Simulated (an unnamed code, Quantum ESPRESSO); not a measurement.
**AlAs (001), zinc blende: biaxial strain and the free axis**

A thin film takes the in-plane lattice of its substrate and is free along the normal. How do the free axis and the stress follow the misfit? The strained cell has c along the film normal; unstrained it is a = 4.0160 Å, b = 4.0160 Å, c = 5.6795 Å, α = 90.00°, β = 90.00°, γ = 90.00°, with 4 atoms.

Calculated with Quantum ESPRESSO 7.5, PBEsol, GBRV 1.5 ultrasoft potentials, cutoff 680 eV, Fermi–Dirac smearing 0.02 eV, k-mesh 7×7×5, no spin polarisation, no spin-orbit coupling.

Relaxed positions at 0 %:

```
atom       x       y       z
  As  0.5000  0.0000  0.7500
  As  0.0000  0.5000  0.2500
  Al  0.0000  0.0000  0.0000
  Al  0.5000  0.5000  0.5000
```

| ε∥ (%) | a (Å) | c (Å) | ε⊥ (%) | σ (GPa, tension positive) |
| --- | --- | --- | --- | --- |
| −3 | 3.8955 | 5.8433 | 2.884 | −3.63 |
| −2 | 3.9357 | 5.7891 | 1.931 | −2.35 |
| 0 | 4.0160 | 5.6782 | −0.023 | −0.03 |
| 1 | 4.0562 | 5.6199 | −1.050 | 1.01 |
| 2 | 4.0963 | 5.5609 | −2.089 | 1.99 |
| 3 | 4.1365 | 5.4994 | −3.170 | 2.90 |

**Question.** A film of this kind shows the reflection with d = c/4 at 2θ = 65.007° (Cu Kα1, λ = 1.5406 Å). What are its in-plane strain and stress?

Least squares with y = y0 + y1 ε + y2 ε² (ε in %) gives ε⊥ = −0.026 + (−1.0079) ε + (−0.0130) ε² and σ = −0.03 + (1.087) ε + (−0.037) ε² GPa. The linear terms put the ratio of free to applied strain at −1.008 and the biaxial modulus at 109 GPa.

Bragg's law gives c = 4λ/(2 sin θ) = 5.7341 Å, so ε⊥ = 0.961 %. Solving the quadratic for the root near zero gives ε∥ = −0.99 % and σ = −1.15 GPa. The run was made at −1 % and its stress is −1.16 GPa.

For a cubic crystal strained in (001), ε⊥/ε∥ = −R with R = 2C12/C11, the modulus is C11 + C12 − 2C12²/C11 = C11(1 + R/2 − R²/2), so C11 = 109 GPa and C12 = 55 GPa.

The negative ε² term means that the crystal stiffens in compression and softens in tension.

The same fit over all rows at other levels or in other programs gives the strain ratio = −1.006 with PBEsol (Quantum ESPRESSO, PseudoDojo), −1.014 with LDA (Quantum ESPRESSO, GBRV) and −1.010 with PBEsol (unnamed code).

Wall times in the study that this comes from, which may hold more runs than are used here (AlAs), on shared hosts:

| program | run | level | atoms | k-mesh | cutoff | hardware | runs | wall time |
| --- | --- | --- | --- | --- | --- | --- | --- | --- |
| unnamed code | cell relaxation | PBEsol | 2 | 9×9×9 | 600 eV | 8 threads of Arm Neoverse V1 | 1 | 2.7 s |
| unnamed code | cell relaxation and bands | PBEsol | 4 | 7×7×5 | 600 eV | 8 threads of Arm Neoverse V1 | 7 | 7.3 to 8.7 s each |

[Logs are printed without paths, hosts, clocks, repeated set-up lines and the standing remarks that a program may print on its own settings, such as how far it seeks lower states.]
